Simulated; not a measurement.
## Mg on Ti(0001): change of the work function

Aim: the work function of Ti(0001) at several coverages of Mg (fcc site), and the dipole that each adsorbate carries.

Program: an electronic-structure code. Level of theory: plane-wave DFT, PBE, built-in PAW. Results are calculated unless marked as measured.

**1. The structure**

The cell holds 4 atoms: 4 Ti. Cell: a = 2.950 Å, b = 2.950 Å, c = 25.027 Å, α = 90.0°, β = 90.0°, γ = 60.0°. Vacuum lies along c.

**2. The clean slab**

The bare slab comes first, as the zero from which every change is counted. The two lowest layers are held at bulk places and the upper ones relax. The dipole correction removes the false field that a one-sided slab makes across the periodic vacuum, so each face gets a flat vacuum level of its own.

input.yaml reads:

```yaml
crystal:
  lattice:
    - [2.95, 0.0, 0.0]
    - [1.475, 2.5547749412, 0.0]
    - [0.0, 0.0, 25.0269]
  atoms:
    - { symbol: Ti, position: [0.6666666667, 0.6666666667, 0.3596130564] }
    - { symbol: Ti, position: [0.0, 0.0, 0.4532043521] }
    - { symbol: Ti, position: [0.6666666667, 0.6666666667, 0.5467956479] }
    - { symbol: Ti, position: [0.0, 0.0, 0.6403869436] }
kpoints:
  mp_grid: { grid: [12, 12, 1] }
hamiltonian:
  xc: pbe
scf:
  occupations: { method: fermi_dirac, width: 0.1 }
  convergence: { dr2_threshold: 1.0e-08 }
efield:
  axis: 3
  dipole_correction: true
  ramp_position: 0.97
  ramp_width: 0.06
relax:
  f_tol: 0.02
  max_steps: 60
  constraints: [{ sites: [0, 1] }]
output:
  write_potential: true
  write_density: true
  volumetric_format: npy
```

On the command line:

```sh
$ dft run input.yaml --threads 4 --pin off --max-ram 16384MiB --backend cpu --events-out ev --progress --plain --runs-dir out
```

Numbers of over 12 decimals in the logs are rounded to 6 here.

Output:

```text
Engine: dft, aarch64-unknown-linux-gnu
Pseudopotentials: kind: paw
Pseudopotential: Ti, paw, valence charge 12, recommended cutoff 420 eV (normal), Ti.paw
Functional definition: PBE
  parameter kappa = 0.804
  parameter beta = 0.066725
  exchange = pbe_x(kappa = kappa, mu = beta*pi^2/3)
  correlation = pbe_c(beta = beta)
Crystal: 4 atoms, lattice volume = 188.617 Å³
Basis set: ecut = 420 eV, 3611 PW (Γ), exchange–correlation on 40×40×360 points (8 copies of the dense FFT grid, shifted against one another)
Bands: 29, of which v1, the nominal top of the filled ones, is band 24 counted from 1 (23 counted from 0)
Symmetry: 6 space group operations
k-points: 19 of 144 (time reversal used)
Non-local potential: Ti, projectors of the file, l = 0: 3, l = 1: 2, l = 2: 3, l = 3: 1
PAW form: soft (Blöchl's): semilocal exchange-correlation on the pseudo side does not see the compensation charge
PAW one-centre angular grid: Ti, 590 points (default); XC on 64 Gauss nodes
Initial density: superposition of atomic densities (neutral atoms: chi_scale 0, normalization atom), corrected by the library's trained network
Initial wavefunctions: pseudopotential atomic-orbital guess
Functional: x = pbe(κ = 0.804, μ = 0.219515), c = pbe(β = 0.066725)
SCF iter   1: F=—  HF=-9996.827743 eV  |F-HF|=—  |Δ(HF+E_count)|=         —  Δρ=6.22e-3  dr2=3.89e-1  ethr=1.77e-3  p=0.000 e·Å  D=5.72e-14 V/Å  ΔV_dip=-0.00 eV  dr2_dipole=9.47e-6  V_vac-E_F(+/−)=4.09/4.09 eV  ⟨swp⟩=7.0  Hψ=5629  notcnv=0
efield: sawtooth ramp at fractional position 0.9700 (set: `efield.ramp_position`, or a place that a band, a saddle search or an elastic batch's reference lends), width 0.0600; the density the first Hamiltonian is built on has a dipole p = 0.000 e·Å; the dipole correction subtracts the counter field D = 5.72e-14 V/Å, which shifts the + side's vacuum level by -0.00 eV against the − side's; the planar-averaged density in the ramp window peaks in size at 3.0e-5 e/Å³
automatic band count: the SCF goes on with 34 bands, as 29 were too few: the levels above may hold too much charge
preconditioner: auto → LDOS  [metal: Δε(μ)=0.033 eV  Ē_g=2.762 eV  σ=0.100 eV  W_gap=0.08  n_scr=16 (ndim 8)  ℏωp=10.8 eV  f_vac=0.550  D(μ)=8.41/eV (n_scr^D=88)  β→1.0]
SCF iter   2: F=—  HF=-9996.820566 eV  |F-HF|=—  |Δ(HF+E_count)|=   7.18e-3  Δρ=2.07e-3  dr2=1.66e-2  ethr=8.11e-4  p=-0.000 e·Å  D=-3.83e-5 V/Å  ΔV_dip=0.00 eV  dr2_dipole=2.48e-6  V_vac-E_F(+/−)=4.36/4.36 eV  ⟨swp⟩=1.9  Hψ=850  notcnv=0
SCF iter   3: F=—  HF=-9996.820324 eV  |F-HF|=—  |Δ(HF+E_count)|=   2.43e-4  Δρ=7.15e-4  dr2=2.59e-3  ethr=3.45e-5  p=-0.000 e·Å  D=-4.47e-5 V/Å  ΔV_dip=0.00 eV  dr2_dipole=9.85e-8  V_vac-E_F(+/−)=4.36/4.36 eV  ⟨swp⟩=2.1  Hψ=828  notcnv=0
SCF iter   4: F=—  HF=-9996.820197 eV  |F-HF|=—  |Δ(HF+E_count)|=   1.27e-4  Δρ=1.83e-4  dr2=7.43e-5  ethr=5.40e-6  p=-0.000 e·Å  D=-7.22e-6 V/Å  ΔV_dip=0.00 eV  dr2_dipole=6.13e-7  V_vac-E_F(+/−)=4.39/4.39 eV  ⟨swp⟩=2.0  Hψ=788  notcnv=0
SCF iter   5: F=—  HF=-9996.820294 eV  |F-HF|=—  |Δ(HF+E_count)|=   9.74e-5  Δρ=1.05e-4  dr2=4.27e-5  ethr=1.55e-7  p=-0.000 e·Å  D=-6.02e-6 V/Å  ΔV_dip=0.00 eV  dr2_dipole=2.14e-9  V_vac-E_F(+/−)=4.40/4.40 eV  ⟨swp⟩=3.4  Hψ=1271  notcnv=0
SCF iter   6: F=—  HF=-9996.820299 eV  |F-HF|=—  |Δ(HF+E_count)|=   5.17e-6  Δρ=3.45e-5  dr2=6.91e-6  ethr=8.90e-8  p=0.000 e·Å  D=5.34e-6 V/Å  ΔV_dip=-0.00 eV  dr2_dipole=4.49e-12  V_vac-E_F(+/−)=4.41/4.41 eV  ⟨swp⟩=2.2  Hψ=859  notcnv=0
SCF iter   7: F=—  HF=-9996.820326 eV  |F-HF|=—  |Δ(HF+E_count)|=   2.63e-5  Δρ=9.73e-6  dr2=2.31e-7  ethr=1.44e-8  p=0.000 e·Å  D=4.34e-6 V/Å  ΔV_dip=-0.00 eV  dr2_dipole=2.61e-10  V_vac-E_F(+/−)=4.41/4.41 eV  ⟨swp⟩=1.5  Hψ=670  notcnv=0
SCF iter   8: F=—  HF=-9996.820326 eV  |F-HF|=—  |Δ(HF+E_count)|=   3.11e-7  Δρ=4.96e-6  dr2=7.05e-8  ethr=4.82e-10  p=0.000 e·Å  D=3.41e-6 V/Å  ΔV_dip=-0.00 eV  dr2_dipole=1.15e-11  V_vac-E_F(+/−)=4.41/4.41 eV  ⟨swp⟩=3.0  Hψ=1249  notcnv=0
SCF iter   9: F=-9996.820326 eV  HF=-9996.820326 eV  |F-HF|=4.66e-9  |Δ(HF+E_count)|=   1.10e-8  Δρ=1.31e-6  dr2=3.16e-9  ethr=2.08e-11  p=0.000 e·Å  D=1.86e-6 V/Å  ΔV_dip=-0.00 eV  dr2_dipole=2.64e-11  V_vac-E_F(+/−)=4.41/4.41 eV  ⟨swp⟩=7.9  Hψ=4145  notcnv=0
SCF 1 converged in 9 iterations: F = -9996.820326 eV  dr2 = 3.16e-9
  greatest PAW one-centre occupation: 0.999 electrons in one spin orbital (limit 2), on the Ti atom at site 2 (counted from 0), in its partial waves of l = 0
relax step   1: F+E_penalty+E_count = -9996.82032589 eV  Δ(F+E_penalty+E_count) = +0.000e0 eV  max|allowed force component| = 6.136e-1 eV/Å  Δτ_max = 0.0000 Å  (9 SCF iters, accepted)
Bands: 34, of which v1, the nominal top of the filled ones, is band 24 counted from 1 (23 counted from 0)
Initial density: handed on by an earlier stage of this run
Initial wavefunctions: those handed on with the density
SCF iter   1: F=—  HF=-9997.020719 eV  |F-HF|=—  |Δ(HF+E_count)|=         —  Δρ=1.54e-2  dr2=3.23e0  ethr=3.10e-3  p=0.000 e·Å  D=6.90e-7 V/Å  ΔV_dip=-0.00 eV  dr2_dipole=2.03e-1  V_vac-E_F(+/−)=4.45/4.45 eV  ⟨swp⟩=4.8  Hψ=1854  notcnv=0
efield: sawtooth ramp at fractional position 0.9700 (set: `efield.ramp_position`, or a place that a band, a saddle search or an elastic batch's reference lends), width 0.0600; the density the first Hamiltonian is built on has a dipole p = 0.000 e·Å; the dipole correction subtracts the counter field D = 6.90e-7 V/Å, which shifts the + side's vacuum level by -0.00 eV against the − side's; the planar-averaged density in the ramp window peaks in size at 8.7e-6 e/Å³
preconditioner: auto → LDOS  [metal: Δε(μ)=0.006 eV  Ē_g=2.864 eV  σ=0.100 eV  W_gap=0.02  n_scr=16 (ndim 8)  ℏωp=10.8 eV  f_vac=0.560  D(μ)=7.32/eV (n_scr^D=62)  β→1.0]
SCF iter   2: F=—  HF=-9996.896701 eV  |F-HF|=—  |Δ(HF+E_count)|=   1.24e-1  Δρ=7.26e-3  dr2=5.18e-1  ethr=3.10e-3  p=0.018 e·Å  D=1.74e-2 V/Å  ΔV_dip=-0.44 eV  dr2_dipole=8.81e-2  V_vac-E_F(+/−)=4.00/4.43 eV  ⟨swp⟩=2.1  Hψ=1128  notcnv=0
SCF iter   3: F=—  HF=-9996.864918 eV  |F-HF|=—  |Δ(HF+E_count)|=   3.18e-2  Δρ=2.42e-3  dr2=6.44e-2  ethr=1.08e-3  p=0.007 e·Å  D=6.93e-3 V/Å  ΔV_dip=-0.17 eV  dr2_dipole=1.04e-2  V_vac-E_F(+/−)=4.26/4.43 eV  ⟨swp⟩=2.1  Hψ=988  notcnv=0
SCF iter   4: F=—  HF=-9996.859779 eV  |F-HF|=—  |Δ(HF+E_count)|=   5.14e-3  Δρ=9.85e-4  dr2=8.07e-3  ethr=1.34e-4  p=0.007 e·Å  D=6.69e-3 V/Å  ΔV_dip=-0.17 eV  dr2_dipole=2.47e-3  V_vac-E_F(+/−)=4.26/4.43 eV  ⟨swp⟩=2.1  Hψ=974  notcnv=0
SCF iter   5: F=—  HF=-9996.859571 eV  |F-HF|=—  |Δ(HF+E_count)|=   2.08e-4  Δρ=1.72e-4  dr2=9.56e-5  ethr=1.68e-5  p=0.006 e·Å  D=5.68e-3 V/Å  ΔV_dip=-0.14 eV  dr2_dipole=1.68e-5  V_vac-E_F(+/−)=4.29/4.43 eV  ⟨swp⟩=1.9  Hψ=759  notcnv=0
SCF iter   6: F=—  HF=-9996.859598 eV  |F-HF|=—  |Δ(HF+E_count)|=   2.75e-5  Δρ=9.00e-5  dr2=6.59e-5  ethr=1.99e-7  p=0.005 e·Å  D=5.13e-3 V/Å  ΔV_dip=-0.13 eV  dr2_dipole=5.10e-6  V_vac-E_F(+/−)=4.30/4.43 eV  ⟨swp⟩=2.3  Hψ=888  notcnv=0
SCF iter   7: F=—  HF=-9996.859606 eV  |F-HF|=—  |Δ(HF+E_count)|=   8.13e-6  Δρ=5.04e-5  dr2=8.15e-6  ethr=1.37e-7  p=0.005 e·Å  D=4.68e-3 V/Å  ΔV_dip=-0.12 eV  dr2_dipole=1.85e-6  V_vac-E_F(+/−)=4.31/4.43 eV  ⟨swp⟩=1.7  Hψ=678  notcnv=0
SCF iter   8: F=—  HF=-9996.859637 eV  |F-HF|=—  |Δ(HF+E_count)|=   3.11e-5  Δρ=1.65e-5  dr2=1.25e-6  ethr=1.70e-8  p=0.005 e·Å  D=4.37e-3 V/Å  ΔV_dip=-0.11 eV  dr2_dipole=3.61e-8  V_vac-E_F(+/−)=4.32/4.43 eV  ⟨swp⟩=2.5  Hψ=1020  notcnv=0
SCF iter   9: F=—  HF=-9996.859637 eV  |F-HF|=—  |Δ(HF+E_count)|=   1.30e-7  Δρ=6.35e-6  dr2=1.45e-7  ethr=2.60e-9  p=0.004 e·Å  D=4.27e-3 V/Å  ΔV_dip=-0.11 eV  dr2_dipole=6.59e-9  V_vac-E_F(+/−)=4.32/4.43 eV  ⟨swp⟩=2.1  Hψ=814  notcnv=0
SCF iter  10: F=—  HF=-9996.859637 eV  |F-HF|=—  |Δ(HF+E_count)|=   2.23e-8  Δρ=1.77e-6  dr2=1.75e-8  ethr=3.01e-10  p=0.004 e·Å  D=4.25e-3 V/Å  ΔV_dip=-0.11 eV  dr2_dipole=1.63e-9  V_vac-E_F(+/−)=4.32/4.43 eV  ⟨swp⟩=2.6  Hψ=940  notcnv=0
SCF iter  11: F=-9996.859637 eV  HF=-9996.859637 eV  |F-HF|=8.57e-10  |Δ(HF+E_count)|=   7.38e-9  Δρ=6.03e-7  dr2=2.44e-9  ethr=2.08e-11  p=0.004 e·Å  D=4.24e-3 V/Å  ΔV_dip=-0.11 eV  dr2_dipole=4.98e-10  V_vac-E_F(+/−)=4.32/4.43 eV  ⟨swp⟩=9.3  Hψ=3722  notcnv=0
SCF 2 converged in 11 iterations: F = -9996.859637 eV  dr2 = 2.44e-9
  greatest PAW one-centre occupation: 0.999 electrons in one spin orbital (limit 2), on the Ti atom at site 1 (counted from 0), in its partial waves of l = 0
relax step   2: F+E_penalty+E_count = -9996.85963747 eV  Δ(F+E_penalty+E_count) = -3.931e-2 eV  max|allowed force component| = 4.318e-1 eV/Å  Δτ_max = 0.1956 Å  (11 SCF iters, accepted)
iter 1 solved again at ethr=1.59e-3 eV; its pass at ethr=3.10e-3 eV (dr2=7.66e-1 eV) is discarded
SCF iter   1: F=—  HF=-9996.908496 eV  |F-HF|=—  |Δ(HF+E_count)|=         —  Δρ=7.69e-3  dr2=8.62e-1  ethr=1.59e-3  p=0.004 e·Å  D=4.24e-3 V/Å  ΔV_dip=-0.11 eV  dr2_dipole=4.10e-2  V_vac-E_F(+/−)=4.31/4.42 eV  ⟨swp⟩=1.0  Hψ=2302  notcnv=0
efield: sawtooth ramp at fractional position 0.9700 (set: `efield.ramp_position`, or a place that a band, a saddle search or an elastic batch's reference lends), width 0.0600; the density the first Hamiltonian is built on has a dipole p = 0.004 e·Å; the dipole correction subtracts the counter field D = 4.24e-3 V/Å, which shifts the + side's vacuum level by -0.11 eV against the − side's; the planar-averaged density in the ramp window peaks in size at 7.3e-6 e/Å³
preconditioner: auto → LDOS  [metal: Δε(μ)=0.012 eV  Ē_g=2.791 eV  σ=0.100 eV  W_gap=0.03  n_scr=16 (ndim 8)  ℏωp=10.8 eV  f_vac=0.555  D(μ)=7.84/eV (n_scr^D=74)  β→1.0]
SCF iter   2: F=—  HF=-9996.881424 eV  |F-HF|=—  |Δ(HF+E_count)|=   2.71e-2  Δρ=3.90e-3  dr2=1.36e-1  ethr=1.59e-3  p=-0.001 e·Å  D=-1.03e-3 V/Å  ΔV_dip=0.03 eV  dr2_dipole=2.98e-5  V_vac-E_F(+/−)=4.46/4.44 eV  ⟨swp⟩=2.1  Hψ=803  notcnv=0
SCF iter   3: F=—  HF=-9996.876836 eV  |F-HF|=—  |Δ(HF+E_count)|=   4.59e-3  Δρ=1.02e-3  dr2=7.96e-3  ethr=2.84e-4  p=0.001 e·Å  D=1.33e-3 V/Å  ΔV_dip=-0.03 eV  dr2_dipole=4.47e-4  V_vac-E_F(+/−)=4.39/4.43 eV  ⟨swp⟩=2.0  Hψ=893  notcnv=0
SCF iter   4: F=—  HF=-9996.876294 eV  |F-HF|=—  |Δ(HF+E_count)|=   5.42e-4  Δρ=2.15e-4  dr2=1.88e-4  ethr=1.66e-5  p=0.001 e·Å  D=1.32e-3 V/Å  ΔV_dip=-0.03 eV  dr2_dipole=4.33e-5  V_vac-E_F(+/−)=4.39/4.43 eV  ⟨swp⟩=2.0  Hψ=779  notcnv=0
SCF iter   5: F=—  HF=-9996.876314 eV  |F-HF|=—  |Δ(HF+E_count)|=   2.03e-5  Δρ=8.59e-5  dr2=4.19e-5  ethr=3.92e-7  p=0.002 e·Å  D=1.54e-3 V/Å  ΔV_dip=-0.04 eV  dr2_dipole=6.00e-6  V_vac-E_F(+/−)=4.39/4.42 eV  ⟨swp⟩=2.3  Hψ=962  notcnv=0
SCF iter   6: F=—  HF=-9996.876353 eV  |F-HF|=—  |Δ(HF+E_count)|=   3.85e-5  Δρ=3.19e-5  dr2=6.27e-6  ethr=8.73e-8  p=0.002 e·Å  D=1.75e-3 V/Å  ΔV_dip=-0.04 eV  dr2_dipole=2.46e-7  V_vac-E_F(+/−)=4.38/4.42 eV  ⟨swp⟩=2.0  Hψ=789  notcnv=0
SCF iter   7: F=—  HF=-9996.876383 eV  |F-HF|=—  |Δ(HF+E_count)|=   3.04e-5  Δρ=1.32e-5  dr2=9.85e-7  ethr=1.31e-8  p=0.002 e·Å  D=1.88e-3 V/Å  ΔV_dip=-0.05 eV  dr2_dipole=1.33e-7  V_vac-E_F(+/−)=4.38/4.42 eV  ⟨swp⟩=2.1  Hψ=797  notcnv=0
SCF iter   8: F=—  HF=-9996.876384 eV  |F-HF|=—  |Δ(HF+E_count)|=   1.86e-7  Δρ=5.15e-6  dr2=2.26e-7  ethr=2.05e-9  p=0.002 e·Å  D=1.96e-3 V/Å  ΔV_dip=-0.05 eV  dr2_dipole=1.79e-8  V_vac-E_F(+/−)=4.37/4.42 eV  ⟨swp⟩=2.1  Hψ=829  notcnv=0
SCF iter   9: F=-9996.876384 eV  HF=-9996.876384 eV  |F-HF|=5.95e-9  |Δ(HF+E_count)|=   1.34e-8  Δρ=1.63e-6  dr2=7.68e-9  ethr=2.08e-11  p=0.002 e·Å  D=1.99e-3 V/Å  ΔV_dip=-0.05 eV  dr2_dipole=3.83e-10  V_vac-E_F(+/−)=4.37/4.42 eV  ⟨swp⟩=8.6  Hψ=4536  notcnv=0
SCF 3 converged in 9 iterations: F = -9996.876384 eV  dr2 = 7.68e-9
relax step   3: F+E_penalty+E_count = -9996.87638356 eV  Δ(F+E_penalty+E_count) = -1.675e-2 eV  max|allowed force component| = 1.190e-2 eV/Å  Δτ_max = 0.0899 Å  (9 SCF iters, accepted)
NSCF: frozen V_eff on 19 k-points
the band table was solved once a step of the walk had ended and its energy, with any forces and stress, was formed, with the checks that follow a solve (2893 applications of the Hamiltonian). They found nothing against the state; the energy, forces and stress were not computed again (output.eigenvalues in the input reference)
WARN: The input density's exchange-correlation potential varies sharply where the density is thin. Do not read a vacuum level from v_tot or v_xc, or from such a field of the output density. On a cell that repeats whose density bears no net charge and no dipole along the vacuum's axis use v_es (v_loc + v_h of the components); under efield.dipole_correction with no amplitude use v_es + v_field, which holds any external [...]
SCF converged after 9 iterations
Free energy (F): -9996.876384 eV
Harris-Foulkes:  -9996.876384 eV  (|F-HF|=5.95e-9)
Internal energy: -9996.623465 eV  (E = F + TS)
E sigma→0 (E₀):  -9996.749924 eV
Entropy (-TS):   -0.252919 eV (-63.230 meV/atom)
Fermi energy:    2.290332 eV
Dipole field:    D = 0.002018 V/Å  (p = 0.002104 e·Å, saw-weighted, corrected)
Work function:   Φ+ = 4.3729 eV   Φ− = 4.4234 eV
Levels:          The Fermi level and band energies are counted from a zero that moves with the ramp; work functions are not
--- Per-component energies (eV) ---
  E_band       = -1160.708086
  E_kinetic    = 1085.706683
  E_local      = -50168.131695  (includes V_loc(G=0)·N_el)
  E_nonlocal   = 34.277157
  E_hartree    = 24527.751569
  E_xc         = -386.964372
  E_vxc        = -483.802244  (∫ρ·V_xc dr)
  E_paw        = -4190.770097  (= ΣΔE_a)
  E_vpaw       = -684.249600  (= ΣTr[D̂ρ^β])
  E_aug_tail   = 0.000492  (compensation charges beyond the density's cutoff)
  E_efield     = 0.000002  (sawtooth field / dipole correction)
  E_vefield    = 0.000915  (∫n·V_field dr)
  E_ewald      = 19101.506797
  E_smearing   = -0.252919  (= −TS)
  E_closure    = -0.000000  (closes the sum)
  Σ components = -9996.876384   (vs F -9996.876384, Δ=0.00e0)
--- Forces (eV/Å), atoms counted from 1 ---
  atom   1  Ti     0.00000000     0.00000000     0.60717096
  atom   2  Ti     0.00000000    -0.00000000    -0.58698495
  atom   3  Ti     0.00000000     0.00000000    -0.00824482
  atom   4  Ti    -0.00000000    -0.00000000    -0.01190260
  max |Σ_I F_I| component: 3.86e-5 eV/Å
--- Band table (eV; the first three rows and the last of 19) ---
  k-point 0: bands = [... 20 lower, 2.0512, 2.2819, 2.7160, 2.7943, 2.9364, 2.9364, 3.0094, 3.0094, ... 6 higher]
  k-point 1: bands = [... 20 lower, 1.9894, 2.2496, 2.5399, 2.6448, 2.8456, 2.9373, 3.0405, 3.0898, ... 6 higher]
  k-point 2: bands = [... 20 lower, 1.7486, 2.0197, 2.1514, 2.4575, 2.5617, 2.7274, 3.0024, 3.2370, ... 6 higher]
  k-point 18: bands = [... 20 lower, 1.1279, 1.5089, 1.5929, 2.2386, 2.2466, 2.3803, 2.4174, 2.5706, ... 6 higher]
--- Relaxed structure (3 steps of the walk, 3 accepted, 0 SCFs on fresh bases) ---
  F+E_penalty+E_count = -9996.87638356 eV   max|allowed force component| = 1.190e-2 eV/Å
  atoms:
    - { symbol: Ti, position: [0.666667, 0.666667, 0.3596130564] }
    - { symbol: Ti, position: [0.0, 0.0, 0.4532043521] }
    - { symbol: Ti, position: [0.666667, 0.666667, 0.549513] }
    - { symbol: Ti, position: [0, 0, 0.636167] }
```

It took 10 s on 4 threads of Arm Neoverse V1, shared host; peak memory 0.51 GiB.

The steps of the relaxation:

```tsv
step	energy less that of the first step (eV)	largest force component (eV/Å)
1	0.0000	0.6136
2	-0.0393	0.4318
3	-0.0561	0.0119
```

The run keeps the 6 symmetry operations that it works with, so distortions that break them were not tested.

The atoms that moved most (Å):

```tsv
atom	dx	dy	dz	length
Ti4	0.000	0.000	-0.106	0.106
Ti3	0.000	0.000	0.068	0.068
```

Final coordinates:

```cif
data_structure
_symmetry_space_group_name_H-M 'P 1'
_symmetry_Int_Tables_number 1
_cell_length_a 2.9500
_cell_length_b 2.9500
_cell_length_c 25.0269
_cell_angle_alpha 90.000
_cell_angle_beta 90.000
_cell_angle_gamma 60.000
_cell_volume 188.62
loop_
_atom_site_label
_atom_site_type_symbol
_atom_site_fract_x
_atom_site_fract_y
_atom_site_fract_z
_atom_site_occupancy
Ti1 Ti 0.66667 0.66667 0.35961 1
Ti2 Ti 0.00000 0.00000 0.45320 1
Ti3 Ti 0.66667 0.66667 0.54951 1
Ti4 Ti 0.00000 0.00000 0.63617 1
```

This step gave:

* energy at zero smearing: -9996.7499 eV
* work function, upper face: 4.373 eV
* work function, lower face: 4.423 eV
* dipole along the normal: 0.002104 e·Å
* step between the vacuum levels: -0.05051 eV

Running mean over 2.342 Å of the planar mean; the ramp of the sawtooth is left out. The electron's electrostatic potential energy less the Fermi level by z:

z (Å), electron's electrostatic potential energy less the Fermi level (eV) and a bar from the least value:
```
      3.5       4.42 ##############################
      4.0       4.42 ##############################
      4.5       4.42 ##############################
      5.0       4.40 ##############################
      5.5       4.36 ##############################
      6.0       4.24 ##############################
      6.5       3.89 #############################
      7.0       2.89 ##########################
      7.5       0.39 ####################
      8.0      -3.13 ###########
      8.5      -5.88 ####
      9.0      -6.74 ##
      9.5      -6.71 ##
     10.0      -6.59 ###
     10.5      -6.56 ###
     11.0      -6.58 ###
     11.5      -6.56 ###
     12.0      -6.38 ###
     12.5      -6.24 ####
     13.0      -6.32 ###
     13.5      -6.57 ###
     14.0      -6.94 ##
     14.5      -7.53 
     15.0      -7.68 
     15.5      -7.32 #
     16.0      -6.81 ##
     16.5      -5.57 #####
     17.0      -2.61 #############
     17.5       0.85 #####################
     18.0       3.07 ###########################
     18.5       3.92 #############################
     19.0       4.22 #############################
     19.5       4.32 ##############################
     20.0       4.36 ##############################
     20.5       4.37 ##############################
     21.0       4.37 ##############################
     21.5       4.37 ##############################
```

The relaxation took 3 steps and lowered the energy by 0.056 eV; the largest force on the free atoms ends at 0.012 eV/Å.

The work function of the upper face is 4.37 eV.

[end of part 1 of 4]

[Logs are printed without paths, hosts, clocks, repeated set-up lines and the standing remarks that a program may print on its own settings, such as how far it seeks lower states.]

[Hosts, paths, dates, database ids (printed as entryN), source tags and the programs' standing remarks are cut or masked in the printed files.]

[Maps of the electrostatic potential energy from the program leave out the sawtooth potential of an applied field or a dipole correction, so their vacuum need not be flat; planar profiles and work functions include it.]
